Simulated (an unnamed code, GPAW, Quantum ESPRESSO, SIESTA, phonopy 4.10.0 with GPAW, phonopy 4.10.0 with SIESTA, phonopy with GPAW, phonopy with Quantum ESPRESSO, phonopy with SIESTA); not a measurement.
# SrLiH3 (Pm-3m): modes at Γ in several programs, part 2 of 2

Is this structure of SrLiH3 (Pm-3m) stable at the zone centre, and do the programs agree?

Quantum ESPRESSO 7.5; DFT LDA, plane waves, GBRV ultrasoft pseudopotentials (first level; the others are named where they enter).

So far, highest optical zone-centre mode (no LO-TO term) (cm⁻¹): step 5 (from forces to phonons, Quantum ESPRESSO LDA (own cell)) 1334.

The structure was built from a prototype and need not be the compound's stable phase.

## 7. Force constants by phonopy, GPAW LDA

Level of this step: DFT LDA, scalar-relativistic, plane waves, GPAW PAW setups (phonopy 4.10.0 with GPAW).

Contents of phonons.py:

```python
import numpy as np
import phonopy

ph = phonopy.load('phonopy_disp.yaml', produce_fc=False, is_nac=False)
f = np.load('forces.npy')
ph.forces = f - f.mean(axis=1, keepdims=True)
ph.produce_force_constants()
ph.symmetrize_force_constants()
ph.run_qpoints([[0, 0, 0]])
print('THz', np.round(ph.qpoints.frequencies[0], 3))
ph.set_irreps([0, 0, 0], degeneracy_tolerance=0.05)
ph.show_irreps()
```

Command:

```bash
> python phonons.py
```

Log:

```text
THz [-13.454 -13.454 -13.454 -13.302 -13.302 -13.302  -0.      0.      0.
   6.913   6.913   6.913  40.239  40.239  40.239]

-------------------------------
  Irreducible representations
-------------------------------
q-point: [0. 0. 0.]
Point group: m-3m
Point group at q-point: m-3m

Original rotation matrices:

     1         2         3         4         5         6
 --------  --------  --------  --------  --------  --------
  1  0  0  -1  0  0   0 -1  0   0  1  0  -1  0  0   1  0  0
  0  1  0   0 -1  0   1  0  0  -1  0  0   0 -1  0   0  1  0
  0  0  1   0  0 -1   0  0  1   0  0 -1   0  0  1   0  0 -1

     7         8         9        10        11        12
 --------  --------  --------  --------  --------  --------
  0  1  0   0 -1  0   1  0  0  -1  0  0   0 -1  0   0  1  0
 -1  0  0   1  0  0   0 -1  0   0  1  0  -1  0  0   1  0  0
  0  0  1   0  0 -1   0  0 -1   0  0  1   0  0 -1   0  0  1

    13        14        15        16        17        18
 --------  --------  --------  --------  --------  --------
 -1  0  0   1  0  0   0  1  0   0 -1  0   0  0  1   0  0 -1
  0  1  0   0 -1  0   1  0  0  -1  0  0   1  0  0  -1  0  0
  0  0 -1   0  0  1   0  0 -1   0  0  1   0  1  0   0 -1  0

    19        20        21        22        23        24
 --------  --------  --------  --------  --------  --------
  0  0  1   0  0 -1   0  0  1   0  0 -1   0  0  1   0  0 -1
  0 -1  0   0  1  0  -1  0  0   1  0  0   0  1  0   0 -1  0
  1  0  0  -1  0  0   0 -1  0   0  1  0  -1  0  0   1  0  0

    25        26        27        28        29        30
 --------  --------  --------  --------  --------  --------
  0  0 -1   0  0  1   0  0 -1   0  0  1   0  0 -1   0  0  1
  1  0  0  -1  0  0   0 -1  0   0  1  0  -1  0  0   1  0  0
  0 -1  0   0  1  0  -1  0  0   1  0  0   0  1  0   0 -1  0

    31        32        33        34        35        36
 --------  --------  --------  --------  --------  --------
  0  0 -1   0  0  1   0  1  0   0 -1  0   1  0  0  -1  0  0
[...]
37        38        39        40        41        42
 --------  --------  --------  --------  --------  --------
[...]
43        44        45        46        47        48
 --------  --------  --------  --------  --------  --------
[...]
Transformation matrix:

 1.000  0.000  0.000
 0.000  1.000  0.000
 0.000  0.000  1.000

Rotation matrices after transformation matrix:

     E         i        C4        S4       C4^2       sgh
 --------  --------  --------  --------  --------  --------
[...]
C4        S4       C4^2       sgh       C2        sgd
 --------  --------  --------  --------  --------  --------
[...]
C4^2       sgh       C2        sgd       C3        S6
 --------  --------  --------  --------  --------  --------
[...]
C2        sgd       C3        S6        C4        S4
 --------  --------  --------  --------  --------  --------
[...]
C3        S6        C2        sgd       C3        S6
 --------  --------  --------  --------  --------  --------
[...]
C4        S4        C3        S6        C4        S4
 --------  --------  --------  --------  --------  --------
[...]
0  1  0   0 -1  0   0  0  1   0  0 -1   0  0  1   0  0 -1
  1  0  0  -1  0  0   1  0  0  -1  0  0   0 -1  0   0  1  0

    C3        S6        C2        sgd       C3        S6
 --------  --------  --------  --------  --------  --------
  0 -1  0   0  1  0  -1  0  0   1  0  0   0 -1  0   0  1  0
  0  0  1   0  0 -1   0  0  1   0  0 -1   0  0 -1   0  0  1
 -1  0  0   1  0  0   0  1  0   0 -1  0   1  0  0  -1  0  0

    C2        sgd       C3        S6        C4        S4
 --------  --------  --------  --------  --------  --------
 -1  0  0   1  0  0   0  1  0   0 -1  0   1  0  0  -1  0  0
  0  0 -1   0  0  1   0  0 -1   0  0  1   0  0 -1   0  0  1
  0 -1  0   0  1  0  -1  0  0   1  0  0   0  1  0   0 -1  0

Character table:

  1 ( -13.454): T2u
    ( 3,   0.0) ( 3, 180.0) ( 1, 180.0) ( 1,   0.0) ( 1, 180.0) ( 1,   0.0)
    ( 1, 180.0) ( 1,   0.0) ( 1, 180.0) ( 1,   0.0) ( 1,   0.0) ( 1, 180.0)
    ( 1, 180.0) ( 1,   0.0) ( 1,   0.0) ( 1, 180.0) ( 0,   0.0) ( 0,   0.0)
    ( 1,   0.0) ( 1, 180.0) ( 0,   0.0) ( 0,   0.0) ( 1, 180.0) ( 1,   0.0)
    ( 0,   0.0) ( 0,   0.0) ( 1,   0.0) ( 1, 180.0) ( 0,   0.0) ( 0,   0.0)
    ( 1, 180.0) ( 1,   0.0) ( 0,   0.0) ( 0,   0.0) ( 1, 180.0) ( 1,   0.0)
    ( 0,   0.0) ( 0,   0.0) ( 1,   0.0) ( 1, 180.0) ( 0,   0.0) ( 0,   0.0)
    ( 1,   0.0) ( 1, 180.0) ( 0,   0.0) ( 0,   0.0) ( 1, 180.0) ( 1,   0.0)

  4 ( -13.302): T1u
    ( 3,   0.0) ( 3, 180.0) ( 1,   0.0) ( 1, 180.0) ( 1, 180.0) ( 1,   0.0)
    ( 1,   0.0) ( 1, 180.0) ( 1, 180.0) ( 1,   0.0) ( 1, 180.0) ( 1,   0.0)
    ( 1, 180.0) ( 1,   0.0) ( 1, 180.0) ( 1,   0.0) ( 0,   0.0) ( 0,   0.0)
    ( 1, 180.0) ( 1,   0.0) ( 0,   0.0) ( 0,   0.0) ( 1,   0.0) ( 1, 180.0)
    ( 0,   0.0) ( 0,   0.0) ( 1, 180.0) ( 1,   0.0) ( 0,   0.0) ( 0,   0.0)
    ( 1,   0.0) ( 1, 180.0) ( 0,   0.0) ( 0,   0.0) ( 1,   0.0) ( 1, 180.0)
    ( 0,   0.0) ( 0,   0.0) ( 1, 180.0) ( 1,   0.0) ( 0,   0.0) ( 0,   0.0)
    ( 1, 180.0) ( 1,   0.0) ( 0,   0.0) ( 0,   0.0) ( 1,   0.0) ( 1, 180.0)

  7 (  -0.000): T1u
[...]
10 (   6.913): T1u
[...]
13 (  40.239): T1u
    ( 3,   0.0) ( 3, 180.0) ( 1,   0.0) ( 1, 180.0) ( 1, 180.0) ( 1,   0.0)
    ( 1,   0.0) ( 1, 180.0) ( 1, 180.0) ( 1,   0.0) ( 1, 180.0) ( 1,   0.0)
    ( 1, 180.0) ( 1,   0.0) ( 1, 180.0) ( 1,   0.0) ( 0,   0.0) ( 0,   0.0)
    ( 1, 180.0) ( 1,   0.0) ( 0,   0.0) ( 0,   0.0) ( 1,   0.0) ( 1, 180.0)
    ( 0,   0.0) ( 0,   0.0) ( 1, 180.0) ( 1,   0.0) ( 0,   0.0) ( 0,   0.0)
    ( 1,   0.0) ( 1, 180.0) ( 0,   0.0) ( 0,   0.0) ( 1,   0.0) ( 1, 180.0)
    ( 0,   0.0) ( 0,   0.0) ( 1, 180.0) ( 1,   0.0) ( 0,   0.0) ( 0,   0.0)
    ( 1, 180.0) ( 1,   0.0) ( 0,   0.0) ( 0,   0.0) ( 1,   0.0) ( 1, 180.0)
```

Worked out from the results:

| Property | Result |
| --- | --- |
| highest optical zone-centre mode (no LO-TO term) | 1342 cm⁻¹ |
| lowest optical zone-centre mode | -448.8 cm⁻¹ |

No LO-TO term; unit eigenvectors of the mass-weighted matrix. The modes at Γ (shares of kinetic energy by element, %) (negative means imaginary):

| mode | frequency (cm⁻¹) | symmetry | Li % | Sr % | H % |
| --- | --- | --- | --- | --- | --- |
| 1 | -448.8 | T2u | 0 | 0 | 100 |
| 2 | -448.8 | T2u | 0 | 0 | 100 |
| 3 | -448.8 | T2u | 0 | 0 | 100 |
| 4 | -443.7 | T1u | 29 | 0 | 71 |
| 5 | -443.7 | T1u | 29 | 0 | 71 |
| 6 | -443.7 | T1u | 29 | 0 | 71 |
| 7 | 0.0 | T1u | 7 | 90 | 3 |
| 8 | 0.0 | T1u | 7 | 90 | 3 |
| 9 | 0.0 | T1u | 7 | 90 | 3 |
| 10 | 230.6 | T1u | 64 | 9 | 27 |
| 11 | 230.6 | T1u | 64 | 9 | 27 |
| 12 | 230.6 | T1u | 64 | 9 | 27 |
| 13 | 1342.2 | T1u | 0 | 1 | 99 |
| 14 | 1342.2 | T1u | 0 | 1 | 99 |
| 15 | 1342.2 | T1u | 0 | 1 | 99 |

The highest optical mode goes from 1334 cm⁻¹ in the first level to 1342 cm⁻¹ in the same cell.

## 8. The two compared: Quantum ESPRESSO LDA GBRV ultrasoft 45 (own cell) and GPAW LDA 650

Both runs label their modes, so like is set beside like.

Worked out from the results:

```
root-mean-square difference : 3.97 cm⁻¹
largest difference          : 7.9 cm⁻¹
```

Optical modes, paired by symmetry label. Frequencies side by side, by row:

| q (reciprocal lattice) | mode | Quantum ESPRESSO LDA GBRV ultrasoft 45 (own cell) (cm⁻¹) | GPAW LDA 650 (cm⁻¹) |
| --- | --- | --- | --- |
| 0 0 0 | 1 | -448.5 | -448.8 |
| 0 0 0 | 2 | -448.5 | -448.8 |
| 0 0 0 | 3 | -448.5 | -448.8 |
| 0 0 0 | 4 | -443.9 | -443.7 |
| 0 0 0 | 5 | -443.9 | -443.7 |
| 0 0 0 | 6 | -443.9 | -443.7 |
| 0 0 0 | 10 | 231.3 | 230.6 |
| 0 0 0 | 11 | 231.3 | 230.6 |
| 0 0 0 | 12 | 231.3 | 230.6 |
| 0 0 0 | 13 | 1334 | 1342 |
| 0 0 0 | 14 | 1334 | 1342 |
| 0 0 0 | 15 | 1334 | 1342 |

The largest difference on the solved modes is 7.9 cm⁻¹, 0.59 % of the first level's highest frequency, on a mode that goes from 1334 to 1342 cm⁻¹.

## 9. Displaced cells, SIESTA LDA DZP

Strictly confined atomic orbitals (DZP) keep the basis small; forces then carry an error of the basis and a ripple from the real-space grid.

This step: DFT LDA, numerical atomic orbitals (DZP), PseudoDojo norm-conserving pseudopotentials converted to PSML (SIESTA 5.4.2).

Contents of forces.py:

```python
import os
import numpy as np
from ase.io import read, write
from ase.units import Rydberg
from ase.calculators.siesta import Siesta
from ase.calculators.siesta.parameters import Species
from glob import glob

def calculator(label):
    return Siesta(label='siesta', directory=label, command='mpirun -n 4 siesta < PREFIX.fdf > PREFIX.out', xc='PW92', basis_set='DZP',
                  energy_shift=0.01 * Rydberg, mesh_cutoff=800 * Rydberg, spin='non-polarized', pseudo_path=os.path.abspath('pseudo'), symlink_pseudos=True,
                  species=[Species(symbol=e, basis_set='DZP', pseudopotential=e + '.psml') for e in ['Li', 'Sr', 'H']],
                  fdf_arguments={'kgrid.MonkhorstPack': ['6 0 0 0.0', '0 6 0 0.0', '0 0 6 0.0'], 'SCF.DM.Tolerance': 1e-6, 'MaxSCFIterations': 200, 'SCF.MustConverge': True,
                                 'ElectronicTemperature': '0.01 eV', 'SCF.Mixer.Weight': 0.2, 'SCF.Mixer.History': 8, 'Diag.ParallelOverK': True, 'PAO.Polarization.NonPerturbative': True,
                                 'Grid.CellSampling': ['0.5 0.5 0.0', '0.5 0.0 0.5', '0.0 0.5 0.5']})

forces = []
for name in sorted(glob('POSCAR-*')):
    atoms = read(name, format='vasp')
    atoms.calc = calculator(name.replace('POSCAR', 'disp'))
    forces.append(atoms.get_forces())
    print(name, 'energy', round(atoms.get_potential_energy(), 6), 'eV  largest force', round(float(abs(forces[-1]).max()), 5), 'eV/A', flush=True)
np.save('forces.npy', np.array(forces))
```

Contents of POSCAR:

```
Li Sr H 
 1.0000000000000000
     4.5435953000000016    0.0000000000000000    0.0000000000000000
     0.0000000000000000    4.5435953000000016    0.0000000000000000
     0.0000000000000000    0.0000000000000000    4.5435953000000016
 Li  Sr  H  
   1   1   3
Direct
  0.0000000000000000  0.0000000000000000  0.0000000000000000
  0.5000000000000000  0.5000000000000000  0.5000000000000000
  0.5000000000000000  0.5000000000000000  0.0000000000000000
  0.5000000000000000  0.0000000000000000  0.5000000000000000
  0.0000000000000000  0.5000000000000000  0.5000000000000000
```

Contents of displace.py:

```python
import phonopy
from phonopy.interface.calculator import read_crystal_structure, write_supercells_with_displacements

cell, info = read_crystal_structure('POSCAR', interface_mode='vasp')
ph = phonopy.Phonopy(cell, supercell_matrix=[1, 1, 1], primitive_matrix='P')
ph.generate_displacements(distance=0.02)
write_supercells_with_displacements('vasp', ph.supercell, ph.supercells_with_displacements)
ph.save('phonopy_disp.yaml')
print(len(ph.supercells_with_displacements), 'displaced supercells of', len(ph.supercell), 'atoms')
```

Command:

```bash
> python displace.py
> python forces.py
```

Log:

```text
POSCAR-001 energy -1171.124932 eV  largest force 0.01738 eV/A
POSCAR-002 energy -1171.122853 eV  largest force 0.19908 eV/A
POSCAR-003 energy -1171.123938 eV  largest force 0.13321 eV/A
```

Numbers from this step:

```yaml
net_force_left_over_by_displaced_cell: 0, 1.70e-4, 2.00e-5 eV/Å
```

The largest force components lie between 0.017 and 0.20 eV/Å.

## 10. From forces to phonons, SIESTA LDA DZP

phonons.py is that of step 7.

Command:

```bash
> python phonons.py
```

Log:

```text
THz [-11.552 -11.552 -11.552 -11.414 -11.414 -11.414   0.      0.      0.
   8.126   8.126   8.126  48.084  48.084  48.084]

-------------------------------
  Irreducible representations
-------------------------------
q-point: [0. 0. 0.]
Point group: m-3m
Point group at q-point: m-3m

Original rotation matrices:

     1         2         3         4         5         6
 --------  --------  --------  --------  --------  --------
  1  0  0  -1  0  0   0 -1  0   0  1  0  -1  0  0   1  0  0
  0  1  0   0 -1  0   1  0  0  -1  0  0   0 -1  0   0  1  0
  0  0  1   0  0 -1   0  0  1   0  0 -1   0  0  1   0  0 -1

     7         8         9        10        11        12
 --------  --------  --------  --------  --------  --------
[...]
13        14        15        16        17        18
 --------  --------  --------  --------  --------  --------
[...]
37        38        39        40        41        42
[...]
43        44        45        46        47        48
[...]
Transformation matrix:

 1.000  0.000  0.000
[...]
C2        sgd       C3        S6        C4        S4
[...]
C3        S6        C2        sgd       C3        S6
[...]
C4        S4        C3        S6        C4        S4
[...]
C3        S6        C2        sgd       C3        S6
 --------  --------  --------  --------  --------  --------
[...]
C2        sgd       C3        S6        C4        S4
 --------  --------  --------  --------  --------  --------
[...]
0  0 -1   0  0  1   0  0 -1   0  0  1   0  0 -1   0  0  1
  0 -1  0   0  1  0  -1  0  0   1  0  0   0  1  0   0 -1  0

Character table:

  1 ( -11.552): T1u
    ( 3,   0.0) ( 3, 180.0) ( 1,   0.0) ( 1, 180.0) ( 1, 180.0) ( 1,   0.0)
    ( 1,   0.0) ( 1, 180.0) ( 1, 180.0) ( 1,   0.0) ( 1, 180.0) ( 1,   0.0)
    ( 1, 180.0) ( 1,   0.0) ( 1, 180.0) ( 1,   0.0) ( 0,   0.0) ( 0,   0.0)
[...]
4 ( -11.414): T2u
[...]
7 (  -0.000): T1u
[...]
10 (   8.126): T1u
[...]
13 (  48.084): T1u
[...]
( 0,   0.0) ( 0,   0.0) ( 1, 180.0) ( 1,   0.0) ( 0,   0.0) ( 0,   0.0)
    ( 1, 180.0) ( 1,   0.0) ( 0,   0.0) ( 0,   0.0) ( 1,   0.0) ( 1, 180.0)
```

Worked out from the results:

```
highest optical zone-centre mode (no LO-TO term) : 1604 cm⁻¹
lowest optical zone-centre mode                  : -385.3 cm⁻¹
```

No LO-TO term; unit eigenvectors of the mass-weighted matrix. Modes at Γ, with each element's share of the kinetic energy (negative means imaginary):

| mode | frequency (cm⁻¹) | symmetry | Li % | Sr % | H % |
| --- | --- | --- | --- | --- | --- |
| 1 | -385.3 | T1u | 39 | 0 | 61 |
| 2 | -385.3 | T1u | 39 | 0 | 61 |
| 3 | -385.3 | T1u | 39 | 0 | 61 |
| 4 | -380.7 | T2u | 0 | 0 | 100 |
| 5 | -380.7 | T2u | 0 | 0 | 100 |
| 6 | -380.7 | T2u | 0 | 0 | 100 |
| 7 | 0.0 | T1u | 7 | 90 | 3 |
| 8 | 0.0 | T1u | 7 | 90 | 3 |
| 9 | 0.0 | T1u | 7 | 90 | 3 |
| 10 | 271.1 | T1u | 54 | 9 | 37 |
| 11 | 271.1 | T1u | 54 | 9 | 37 |
| 12 | 271.1 | T1u | 54 | 9 | 37 |
| 13 | 1603.9 | T1u | 0 | 1 | 99 |
| 14 | 1603.9 | T1u | 0 | 1 | 99 |
| 15 | 1603.9 | T1u | 0 | 1 | 99 |

Displacements in mode 3 (-385.3 cm⁻¹), the largest set to 1:
```
Li1  0.03 -0.11  0.43
Sr2  0.00  0.00 -0.01
H3  -0.07  0.24 -0.07
H4  -0.07  0.02 -1.00
H5  -0.01  0.24 -1.00
```

Displacements in mode 11 (271.1 cm⁻¹), the largest set to 1:
```
Li1  0.08 -0.13  0.65
Sr2 -0.01  0.02 -0.07
H3   0.13 -0.21  0.01
H4   0.13  0.00  1.00
H5   0.00 -0.21  1.00
```

The highest optical mode goes from 1334 cm⁻¹ in the first level to 1604 cm⁻¹ in the same cell.

## 11. The two compared: Quantum ESPRESSO LDA GBRV ultrasoft 45 (own cell) and SIESTA LDA DZP

Worked out from the results:

```
root-mean-square difference : 143.4 cm⁻¹
largest difference          : 269.6 cm⁻¹
```

Optical modes, paired by symmetry label. Frequencies side by side, by row:

| q (reciprocal lattice) | mode | Quantum ESPRESSO LDA GBRV ultrasoft 45 (own cell) (cm⁻¹) | SIESTA LDA DZP (cm⁻¹) |
| --- | --- | --- | --- |
| 0 0 0 | 1 | -448.5 | -380.7 |
| 0 0 0 | 2 | -448.5 | -380.7 |
| 0 0 0 | 3 | -448.5 | -380.7 |
| 0 0 0 | 4 | -443.9 | -385.3 |
| 0 0 0 | 5 | -443.9 | -385.3 |
| 0 0 0 | 6 | -443.9 | -385.3 |
| 0 0 0 | 10 | 231.3 | 271.1 |
| 0 0 0 | 11 | 231.3 | 271.1 |
| 0 0 0 | 12 | 231.3 | 271.1 |
| 0 0 0 | 13 | 1334 | 1604 |
| 0 0 0 | 14 | 1334 | 1604 |
| 0 0 0 | 15 | 1334 | 1604 |

The largest difference on the solved modes is 269.6 cm⁻¹, 20 % of the first level's highest frequency, on a mode that goes from 1334 to 1604 cm⁻¹.

## 12. The ladder

Results are set side by side.

Optical modes at the zone centre, no LO-TO term. Levels:

| level | volume (Å³/atom) | highest (cm⁻¹) | median (cm⁻¹) | lowest optical (cm⁻¹) | imaginary modes |
| --- | --- | --- | --- | --- | --- |
| Quantum ESPRESSO LDA GBRV ultrasoft 45 (own cell) | 18.76 | 1334 | -106.3 | -448.5 | 6 |
| GPAW LDA 650 | 18.76 | 1342 | -106.6 | -448.8 | 6 |
| SIESTA LDA DZP | 18.76 | 1604 | -54.8 | -385.3 | 6 |

The highest mode spans 1334.3 to 1603.9 cm⁻¹ over the rows.

## 13. Summary of results

| Property | Result |
| --- | --- |
| space group after relaxation | Pm-3m |
| highest and lowest optical mode, Quantum ESPRESSO LDA GBRV ultrasoft 45 (own cell) | 1334 and -448 cm⁻¹ |
| highest and lowest optical mode, GPAW LDA 650 | 1342 and -449 cm⁻¹ |
| highest and lowest optical mode, SIESTA LDA DZP | 1604 and -385 cm⁻¹ |
| highest optical zone-centre mode (no LO-TO term) (first level) | 1334 cm⁻¹ |

**Reading.** With Quantum ESPRESSO LDA the optical modes of SrLiH3 at the zone centre run from 448i to 1334 cm⁻¹, so the structure is a saddle point at this level. Without the LO-TO term the highest polar mode is the transverse one. In the first level's cell, GPAW LDA 650 misses Quantum ESPRESSO LDA GBRV ultrasoft 45 by 0.30 %, and SIESTA LDA DZP, the farthest, misses it by 11 % of its highest frequency (root mean square). GPAW LDA 650 and SIESTA LDA DZP stand 10 % apart by the same measure. Imaginary modes count as negative numbers here; near zero a small change of the force constants moves a frequency far, so these shares overstate differences in soft modes and another measure could rank the levels otherwise. Every level has imaginary modes at the zone centre, so this structure is a saddle point. No LO-TO term was added to the displaced-cell results, so polar modes near Γ lack their splitting. These are harmonic frequencies at zero temperature: anharmonic shifts and linewidths and thermal expansion are left out. The unnamed code's run uses PAW files made for PBE under another functional. The structure is a hypothetical one, built on a prototype.

[Host names and launcher messages were left out of these logs when they were recorded.]

[Logs are printed without paths, hosts, clocks, repeated set-up lines and the standing remarks that a program may print on its own settings, such as how far it seeks lower states.]

[Hosts, paths, dates, database ids (printed as entryN), source tags and the programs' standing remarks are cut or masked in the printed files.]
